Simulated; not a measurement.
# Lattice dynamics of GeCl2 (model cell, started as rutile), part 2 of 2

Aim: the vibrations of GeCl2 (model cell, started as rutile), their spectra, and whether the structure is stable.

DFT r2SCAN, scalar-relativistic, plane waves, PAW.

So far. Step 3 (Relaxing to small forces for the phonons): The largest force component left is 0.22 meV/Å and the pressure is 0.002 GPa, within the tolerances set. The cell now holds 26.27 Å³/atom. The relaxed cell has a = 6.321, c = 3.945 Å (conventional setting).

The structure was built from a prototype and need not be the compound's stable phase.

## Step 4: Zone-centre response

The zone centre comes first: it holds the modes that light can see, as far as symmetry allows. The response to a homogeneous field gives the Born charges and the dielectric tensor.

Input file input.yaml:

```yaml
crystal:
  lattice:
    - [6.3207850091, 0.0, 0.0]
    - [0.0, 6.3207850091, 0.0]
    - [0.0, 0.0, 3.9452370847]
  atoms:
    - { symbol: Ge, position: [0.0, 0.0, 0.0] }
    - { symbol: Ge, position: [0.5, 0.5, 0.5] }
    - { symbol: Cl, position: [0.2986439101, 0.2986439101, 0.0] }
    - { symbol: Cl, position: [0.7013560899, 0.7013560899, 0.0] }
    - { symbol: Cl, position: [0.7986439101, 0.2013560899, 0.5] }
    - { symbol: Cl, position: [0.2013560899, 0.7986439101, 0.5] }
kpoints:
  mp_grid: { grid: [4, 4, 8] }
hamiltonian:
  xc: r2scan
scf:
  occupations: { method: fixed }
output:
  eigenvalues: true
phonons:
  method: dfpt
  dielectric: true
  rigid_motions: translations
```

Command:

```sh
$ dft run input.yaml --threads 8 --pin off --max-ram 14336MiB --backend cpu --events-out ev --progress --plain --runs-dir out
```

Numbers of over 12 decimals in the logs are rounded to 6 here.

The log of the run:

```text
[...]
Crystal: 6 atoms, lattice volume = 157.621 Å³
Basis set: ecut = 500 eV, 4059 PW (Γ), exchange–correlation on 240×240×150 points (125 copies of the dense FFT grid, shifted against one another)
Bands: 34, of which v1, the nominal top of the filled ones, is band 28 counted from 1 (27 counted from 0)
Symmetry: 16 space group operations
k-points: 68 of 128 (irreducible under 1 space group operation, time reversal used)
[...]
SCF iter   1: F=—  HF=-12944.699734 eV  |F-HF|=—  |Δ(HF+E_count)|=         —  Δρ=4.69e-3  dr2=1.73e-2  dr2_τ=7.53e-3  ethr=1.77e-3  ⟨swp⟩=5.0  Hψ=8247  notcnv=0  defer=263
[...]
SCF iter   9: F=-12944.716356 eV  HF=-12944.716356 eV  |F-HF|=1.09e-11  |Δ(HF+E_count)|=  6.11e-10  Δρ=8.68e-8  dr2=1.53e-11  dr2_τ=8.31e-13  ethr=1.00e-12  ⟨swp⟩=12.5  Hψ=13739  notcnv=0
SCF 1 converged in 9 iterations: F = -12944.716356 eV  dr2 = 1.53e-11
[...]
DFPT response loops at Γ: preconditioner auto → Resta (q_TF=auto, 2.296 Å⁻¹)  ε∞=5.2 (no band partly filled); β = 1.00, the filter's whole step (`scf.mixing.beta` (0.50) is not read by the response loops at its default; to damp them type it under 1.00, their step now; it binds the ground state too); Broyden in place of MSR1
── the response to a field inside a basis, on 4×4×8 k-points: an SCF that follows is theirs, and a resumed run solves both again ──
Bands: 29, of which v1, the nominal top of the filled ones, is band 28 counted from 1 (27 counted from 0)
k-points: 12 of 128
[...]
Eigensolver: Dense (12 Hₖ)
SCF iter   1: F=—  HF=-12944.614633 eV  |F-HF|=—  |Δ(HF+E_count)|=         —  Δρ=4.31e-4  dr2=7.17e-5  dr2_τ=4.45e-5  ethr=1.00e-1
[...]
SCF iter   5: F=-12944.614817 eV  HF=-12944.614817 eV  |F-HF|=1.85e-8  |Δ(HF+E_count)|=   9.12e-8  Δρ=3.33e-6  dr2=2.80e-8  dr2_τ=8.72e-10  ethr=2.56e-10
SCF 1 converged in 5 iterations: F = -12944.614817 eV  dr2 = 2.80e-8
[...]
WARN: field response: ε∞ stands inside a basis, on 4×4×8 points; the force constants stand on the 4×4×8 k-mesh, whose period is 12.92 times the interband length at k = (0.0000, -0.5000, -0.5000), direct gap 2.934 eV, under 14: take them and everything formed from them as unconverged, and compare with a denser kpoints.mp_grid
SCF converged after 9 iterations
Free energy (F): -12944.716356 eV
[...]
Internal energy: -12944.716356 eV  (E = F + TS)
E sigma→0 (E₀):  -12944.716356 eV
Fermi energy:    3.298500 eV
[...]
--- Band table (eV; the first three rows and the last of 68) ---
  k-point 0: bands = [... 24 lower, 1.2201, 1.2201, 1.6245, 3.1542, 5.6757, 5.6757, 6.3360, 8.2225, ... 2 higher]
  k-point 1: bands = [... 24 lower, 1.2006, 1.2006, 1.5628, 3.2864, 6.0615, 6.0615, 6.3477, 8.2420, ... 2 higher]
  k-point 2: bands = [... 24 lower, 1.0870, 1.3776, 1.5784, 3.2985, 6.5984, 6.8032, 6.8032, 8.2779, ... 2 higher]
  k-point 67: bands = [... 24 lower, 1.0435, 1.0435, 1.7832, 1.7832, 7.4029, 7.4029, 7.6137, 7.6137, ... 2 higher]
--- Phonons (Γ-DFPT): 4 representative perturbations + reference, on 68 of 128 k-points (Σ response iterations 29) ---
  k mesh reduced under 1 symmetry operation, with k and −k counted as one. Each operation leaves every solved perturbation unchanged. A smaller set is not considered because the functional reads the kinetic-energy density
  ASR residual: 1.341e-4 → 0.000e0 eV/Å²; symmetrization residual: 2.435e-5 eV/Å²
  ASR residual per site (eV/Å²): 1.34e-4 1.34e-4 2.03e-5 2.03e-5 2.03e-5 2.03e-5
  Γ frequencies (cm⁻¹): -100.87 -100.87 -98.53 -19.14 0.00 0.00 0.00 16.50 70.51 77.90 77.90 106.97 150.37 150.37 177.68 177.68 199.12 246.93
  ε∞ (high-frequency dielectric tensor):
        5.507502     0.000000     0.000000
        0.000000     5.507502     0.000000
        0.000000     0.000000     5.178231
  softest optical mode at Γ: -100.87 cm⁻¹; the repairs (sum rule, projections) moved no ω² at Γ by more than (1.97 cm⁻¹)²
  Born effective charges Z* (e; rows j = field, columns β = displacement):
    site 0:
         4.03854    0.71436    0.00000
         0.71436    4.03854    0.00000
         0.00000    0.00000    4.19718
    site 1:
         4.03854   -0.71436    0.00000
        -0.71436    4.03854    0.00000
         0.00000    0.00000    4.19718
    site 2:
        -2.01927   -1.74814    0.00000
        -1.74814   -2.01927    0.00000
         0.00000    0.00000   -2.09859
    site 3:
        -2.01927   -1.74814    0.00000
        -1.74814   -2.01927    0.00000
         0.00000    0.00000   -2.09859
    site 4:
        -2.01927    1.74814    0.00000
         1.74814   -2.01927    0.00000
         0.00000    0.00000   -2.09859
    site 5:
        -2.01927    1.74814    0.00000
         1.74814   -2.01927    0.00000
         0.00000    0.00000   -2.09859
  Z* charge neutrality: 4.620e-3 e pre-enforcement
  solved inside a basis spanned on kpoints, on 4×4×8 k-points, its susceptibility summed on 8×8×12: ε∞ is read to err by 2.1e-2, Z* by 2.5e-2 e (field_mesh: kpoints solves on kpoints); Z* is corrected for what the basis lacks
  optical modes at Γ without the LO–TO term, one row a degenerate level:
      ω (cm⁻¹)  modes    IR ((D/Å)²/amu)
       -100.87      2            53.9375
        -98.53      1             0.0000
        -19.14      1             0.0000
         16.50      1            22.6563
         70.51      1             0.0000
         77.90      2             1.9324
        106.97      1             0.0000
        150.37      2             0.0000
        177.68      2             2.6411
        199.12      1             0.0000
        246.93      1             0.0000
  optical modes at Γ + LO–TO along q̂ = [1.0000, 0.0000, 0.0000]:
      ω (cm⁻¹)  modes    IR ((D/Å)²/amu)
       -100.87      1            26.9688
        -98.53      1             0.0000
        -19.14      1             0.0000
         16.50      1            22.6563
         70.51      1             0.0000
         72.90      1             0.0910
         77.90      1             0.9662
        106.97      1             0.0000
[...]
optical modes at Γ + LO–TO along q̂ = [0.0000, 1.0000, 0.0000]:
      ω (cm⁻¹)  modes    IR ((D/Å)²/amu)
[...]
257.39      1            27.6924
  optical modes at Γ + LO–TO along q̂ = [0.0000, 0.0000, 1.0000]:
      ω (cm⁻¹)  modes    IR ((D/Å)²/amu)
       -100.87      2            53.9375
        -98.53      1             0.0000
        -19.14      1             0.0000
         70.51      1             0.0000
         77.90      2             1.9324
        106.97      1             0.0000
        150.37      2             0.0000
        177.68      2             2.6411
        199.12      1             0.0000
        243.88      1            22.6563
        246.93      1             0.0000
```

The job ended after 4.4 min (8 threads of Arm Neoverse N1, shared host; peak memory 3.9 GiB).

Reading the cycles: dr2 is the Hartree energy of the density residual (eV), the measure of convergence; HF is the Harris–Foulkes estimate of the energy, which meets the free energy F at convergence.

Numbers from this step:

| Item | Value |
| --- | --- |
| sum-rule residual before enforcement | 1.34e-4 eV/Å² |
| miss of the charge sum rule | 0.004620 e |
| estimated error of the dielectric tensor | 0.02094 |
| estimated error of the Born charges | 0.02502 e |
| point group | 4/mmm |
| highest optical mode at the zone centre (no LO-TO term) | 246.9 cm⁻¹ |
| lowest optical zone-centre mode | -100.9 cm⁻¹ |
| mean high-frequency dielectric constant | 5.398 |
| largest Born charge (third of the trace) | 4.091 e |
| top of the zone-centre spectrum with the field | 257.4 cm⁻¹ |

Without the LO-TO term. Patterns of degenerate modes are one choice out of their space. Modes at Γ, with each element's share of the kinetic energy (negative means imaginary):

```tsv
mode	frequency (cm⁻¹)	symmetry	Ge %	Cl %
1	-100.9	Eu	36	64
2	-100.9	Eu	36	64
3	-98.5	B1u	66	34
4	-19.1	B1g	0	100
5	0.0	acoustic	51	49
6	0.0	acoustic	51	49
7	0.0	acoustic	51	49
8	16.5	A2u	49	51
9	70.5	B1u	34	66
10	77.9	Eu	23	77
11	77.9	Eu	23	77
12	107.0	A2g	0	100
13	150.4	Eg	0	100
14	150.4	Eg	0	100
15	177.7	Eu	91	9
16	177.7	Eu	91	9
17	199.1	A1g	0	100
18	246.9	B2g	0	100
```

Displacements in mode 2 (-100.9 cm⁻¹), the largest set to 1:
```
Ge1  0.73  0.71  0.00
Ge2  0.18  0.11  0.00
Cl3 -0.99 -1.00  0.00
Cl4 -0.99 -1.00  0.00
Cl5  0.06  0.16  0.00
Cl6  0.06  0.16  0.00
```

Displacements in mode 12 (107.0 cm⁻¹), the largest set to 1:
```
Ge1  0.00  0.00  0.00
Ge2  0.00  0.00  0.00
Cl3  1.00 -1.00  0.00
Cl4 -1.00  1.00  0.00
Cl5 -1.00 -1.00  0.00
Cl6  1.00  1.00  0.00
```

Optical modes at the zone centre, without and with the macroscopic field of the longitudinal modes; each column is sorted by frequency, so a row need not hold one and the same mode. Modes with and without the field, by row:

```tsv
rank among optical modes	no field (cm⁻¹)	q along (1, 0, 0) (cm⁻¹)	q along (0, 0, 1) (cm⁻¹)
1	-100.9	-100.9	-100.9
2	-100.9	-98.5	-100.9
3	-98.5	-19.1	-98.5
4	-19.1	16.5	-19.1
5	16.5	70.5	70.5
6	70.5	72.9	77.9
7	77.9	77.9	77.9
8	77.9	107	107
9	107	150.4	150.4
10	150.4	150.4	150.4
11	150.4	166.7	177.7
12	177.7	177.7	177.7
13	177.7	199.1	199.1
14	199.1	246.9	243.9
15	246.9	257.4	246.9
```

Born charge (rows field, columns displacement) (e), principal values of the symmetric part by kind of site:

```tsv
atom	atoms with these values	low	middle	high	mean
Ge1	2	3.32	4.20	4.75	4.09
Cl3	4	-3.77	-2.10	-0.27	-2.05
```

In full for Ge1:

```
4.04 0.71 0.00
0.71 4.04 0.00
0.00 0.00 4.20
```

High-frequency dielectric tensor:

```
5.51 0.00 0.00
0.00 5.51 0.00
0.00 0.00 5.18
```

Transverse modes; imaginary modes are left out. Lines of the infrared spectrum (strongest = 100):

```tsv
position (cm⁻¹)	label	relative intensity
16	A2u	100
70	B1u	0.0
78	Eu	8.5
107	A2g	0.0
150	Eg	0.0
178	Eu	12
199	A1g	0.0
247	B2g	0.0
```

Before it was imposed, the acoustic sum rule was missed by 1.3e-4 eV/Å² and the charge sum rule by 0.0046 e. Small misses are needed for a sound result but don't prove that mesh and cutoff are converged. The lowest optical mode is imaginary, 100.9i cm⁻¹, so the energy falls along it.

The log warns of the k mesh: “the force constants stand on the 4×4×8 k-mesh, whose period is 12.92 times the interband length at k = (0.0000, -0.5000, -0.5000), direct gap 2.934 eV, under 14: take them and everything formed from them as unconverged”.

## Step 5: The dispersion

The mesh has a single point along some directions, so zone-edge points there are not solved. Linear response on a 1×1×2 q mesh gives force constants as far as a supercell of that size would, and the tensors from the zone-centre run are typed in so that the long-range dipole term is interpolated apart.

input.yaml, the sections that differ from step 4:

```yaml
phonons:
  method: dfpt
  qmesh: [1, 1, 2]
  temperatures: { t_max: 1000, t_step: 50 }
  qpath:
    path:
      - [[0.0, 0.0, 0.0], [0.0, 0.5, 0.0], [0.5, 0.5, 0.0], [0.0, 0.0, 0.0], [0.0, 0.0, 0.5], [0.0, 0.5, 0.5], [0.5, 0.5, 0.5], [0.0, 0.0, 0.5]]
      - [[0.0, 0.5, 0.0], [0.0, 0.5, 0.5]]
      - [[0.5, 0.5, 0.0], [0.5, 0.5, 0.5]]
    npoints: 10
  non_analytic_term:
    high_frequency_dielectric_tensor: [[5.5075, 0.0, 0.0], [0.0, 5.5075, 0.0], [0.0, 0.0, 5.1782]]
    born_effective_charges:
      - { species: Ge, tensor: [[4.0385, 0.7144, 0.0], [0.7144, 4.0385, 0.0], [0.0, 0.0, 4.1972]] }
      - { species: Ge, tensor: [[4.0385, -0.7144, 0.0], [-0.7144, 4.0385, 0.0], [0.0, 0.0, 4.1972]] }
      - { species: Cl, tensor: [[-2.0193, -1.7481, 0.0], [-1.7481, -2.0193, 0.0], [0.0, 0.0, -2.0986]] }
      - { species: Cl, tensor: [[-2.0193, -1.7481, 0.0], [-1.7481, -2.0193, 0.0], [0.0, 0.0, -2.0986]] }
      - { species: Cl, tensor: [[-2.0193, 1.7481, 0.0], [1.7481, -2.0193, 0.0], [0.0, 0.0, -2.0986]] }
      - { species: Cl, tensor: [[-2.0193, 1.7481, 0.0], [1.7481, -2.0193, 0.0], [0.0, 0.0, -2.0986]] }
    source: "zone-centre run at this cell"
# crystal, kpoints, hamiltonian, scf, output: as in step 4
```

The log of the run:

```text
Warning: phonons: the dynamical matrix that this run interpolates holds no multipole term above the dipole-dipole one, and a site of this crystal is no centre of inversion, so its interpolated transverse optical and acoustic branches and sound speeds can stay off near Gamma, and the density of states and the thermodynamics with them. What a run solves at a wave vector of phonons.qpoints, Gamma apart, where the deck admits one, is free of this, and under fd what a larger phonons.supercell samples
[...]
Crystal: 6 atoms, lattice volume = 157.621 Å³
Basis set: ecut = 500 eV, 4059 PW (Γ), exchange–correlation on 240×240×150 points (125 copies of the dense FFT grid, shifted against one another)
Bands: 34, of which v1, the nominal top of the filled ones, is band 28 counted from 1 (27 counted from 0)
Symmetry: 16 space group operations
k-points: 68 of 128 (irreducible under 1 space group operation, time reversal used)
[...]
SCF iter   1: F=—  HF=-12944.699734 eV  |F-HF|=—  |Δ(HF+E_count)|=         —  Δρ=4.69e-3  dr2=1.73e-2  dr2_τ=7.53e-3  ethr=1.77e-3  ⟨swp⟩=5.0  Hψ=8247  notcnv=0  defer=263
[...]
SCF iter  10: F=-12944.716356 eV  HF=-12944.716356 eV  |F-HF|=0.00e0  |Δ(HF+E_count)|=  1.82e-11  Δρ=1.78e-8  dr2=6.40e-13  dr2_τ=2.72e-14  ethr=1.00e-12  ⟨swp⟩=11.5  Hψ=12102  notcnv=0
SCF 1 converged in 10 iterations: F = -12944.716356 eV  dr2 = 6.40e-13
[...]
NSCF: frozen V_eff on 30 k-points
[...]
SCF converged after 10 iterations
Free energy (F): -12944.716356 eV
[...]
Internal energy: -12944.716356 eV  (E = F + TS)
E sigma→0 (E₀):  -12944.716356 eV
Fermi energy:    3.298500 eV
[...]
--- Band table (eV; the first three rows and the last of 68) ---
  k-point 0: bands = [... 24 lower, 1.2201, 1.2201, 1.6245, 3.1542, 5.6757, 5.6757, 6.3360, 8.2225, ... 2 higher]
  k-point 1: bands = [... 24 lower, 1.2006, 1.2006, 1.5628, 3.2864, 6.0615, 6.0615, 6.3477, 8.2420, ... 2 higher]
  k-point 2: bands = [... 24 lower, 1.0870, 1.3776, 1.5784, 3.2985, 6.5984, 6.8032, 6.8032, 8.2779, ... 2 higher]
  k-point 67: bands = [... 24 lower, 1.0435, 1.0435, 1.7832, 1.7832, 7.4029, 7.4029, 7.6137, 7.6137, ... 2 higher]
[...]
ASR residual: 1.314e-4 → 0.000e0 eV/Å²; symmetrization residual: 2.435e-5 eV/Å²
  ASR residual per site (eV/Å²): 1.31e-4 1.31e-4 1.38e-5 1.38e-5 1.38e-5 1.38e-5
[...]
--- Phonons (arbitrary-q DFPT): 2 irreducible q on the 1×1×2 mesh ---
  q = [0.0000, 0.0000, 0.0000] (star 1, of the zone-centre solve; hermiticity 1.33e-5, symmetrization 3.36e-8): -100.87 -100.87 -98.53 -19.14 0.00 0.00 0.00 16.50 70.51 77.90 77.90 106.97 150.37 150.37 177.68 177.68 199.12 246.93
  q = [0.0000, 0.0000, -0.5000] (star 1, 4 solved perturbations in 170 linear systems a pass and spin channel, the states on 50 of 128 k-point pairs; hermiticity 1.68e-6, symmetrization 1.70e-12): -104.71 -104.71 64.15 64.15 76.17 76.17 79.47 79.47 84.11 84.11 123.56 123.56 136.92 136.92 141.84 141.84 209.56 209.56
  sum rule: each row above includes the acoustic sum rule's correction from the zone centre's row sums; it moved no ω² by more than (0.73 cm⁻¹)²
  mesh force constants: q→R imaginary residual 0.00e0; ASR residual 1.314e-4 → 0.000e0 eV/Å²; symmetrization residual 1.998e-15 eV/Å²
  interpolated dispersion: 94 rows × 18 modes
  density of states and harmonic sums: on the 10×10×16 q-mesh, interpolated from the force constants of a 1×1×2 supercell (with the dipole–dipole term of supplied tensors)
  largest difference from the sums on the solved wave vectors: F 4.05e-1 eV, S 5.71e-4 and C_V 1.65e-4 eV/K
  zero-point energy: 0.110428 eV/cell   skipped modes (ω ≤ 0): 501, of them read as no rigid motion or as one in doubt: 498 (2.582e0 modes/cell left out, lowest -104.71 cm⁻¹)   left out of the sums: 1.44e-1 of the cell's modes: C_V's classical limit lies that fraction below 3 k_B per atom; for a crystal, a wire or a layer, F and S can be off by more, and a phonons.interpolated_qmesh denser along its periods is the remedy for the sampling
```

Run time: 4.8 min. Hardware: 8 threads; peak memory 3.6 GiB; 37 min of CPU time.

Numbers from this step:

| Item | Value |
| --- | --- |
| sum-rule residual before enforcement | 1.31e-4 eV/Å² |
| lowest mode on the q mesh (acoustic modes at Γ apart) | -104.7 cm⁻¹ |
| highest frequency at a solved wavevector (no LO-TO term at Γ) | 246.9 cm⁻¹ |

Frequencies (cm⁻¹) solved at each irreducible wavevector; negative means imaginary. Frequencies by wavevector, by row:

```tsv
q in reciprocal lattice units	star	mode 1	mode 2	mode 3	mode 4	mode 16	mode 17	mode 18
0 0 0	1	-100.9	-100.9	-98.5	-19.1	177.7	199.1	246.9
0 0 -0.5	1	-104.7	-104.7	64.2	64.2	141.8	209.6	209.6
```

Symmetry leaves 2 wavevectors to solve. The lowest mode among them, the acoustic zeros apart, lies at q = (0, 0, -0.5) and is imaginary, 104.7i cm⁻¹, so the energy falls along it.

## Step 6: Summary of results

| Item | Value |
| --- | --- |
| space group after relaxation (within 0.01 Å) | P4_2/mnm |
| volume per atom | 26.3 Å³ |
| gap on the k-mesh | 2.20 eV |
| highest optical mode at the zone centre (no LO-TO term) | 247 cm⁻¹ |
| top of the zone-centre spectrum with the field | 257 cm⁻¹ |
| lowest optical zone-centre mode | -101 cm⁻¹ |
| mean high-frequency dielectric constant | 5.40 |
| largest Born charge (third of the trace) | 4.09 e |
| lowest mode on the q mesh (acoustic modes at Γ apart) | -105 cm⁻¹ |
| imaginary modes on the 1×1×2 q mesh | yes |

In words: Modes are clearly imaginary (beyond 10i cm⁻¹) at 2 of the 2 irreducible wavevectors, most at q = (0, 0, -0.5) (104.7i cm⁻¹), so this structure is not a minimum of the energy. Without the field, the optical modes at Γ span -101 to 247 cm⁻¹ (negative means imaginary). The highest mode in this list at Γ, 246.9 cm⁻¹, is mostly motion of Cl (100 % of the kinetic energy). With the macroscopic field of the longitudinal modes the top of the zone-centre spectrum lies at 257 cm⁻¹, against 247 cm⁻¹ without it. Among the real modes, the strongest infrared line is at 16 cm⁻¹. With the field response the log warns that the k mesh is coarse for the force constants too, so the frequencies may not be converged. The q mesh is too sparse to interpolate, so only the solved wavevectors are given. The program warns that the interpolation holds no quadrupole term, so branches close to Γ can be off in this crystal. The starting cell was built on a prototype and not taken from a measurement, so the phase need not exist. These are harmonic frequencies at zero temperature: anharmonic shifts, linewidths and thermal expansion are left out.

[Logs are printed without paths, hosts, clocks, repeated set-up lines and the standing remarks that a program may print on its own settings, such as how far it seeks lower states.]

[Hosts, paths, dates, database ids (printed as entryN), source tags and the programs' standing remarks are cut or masked in the printed files.]
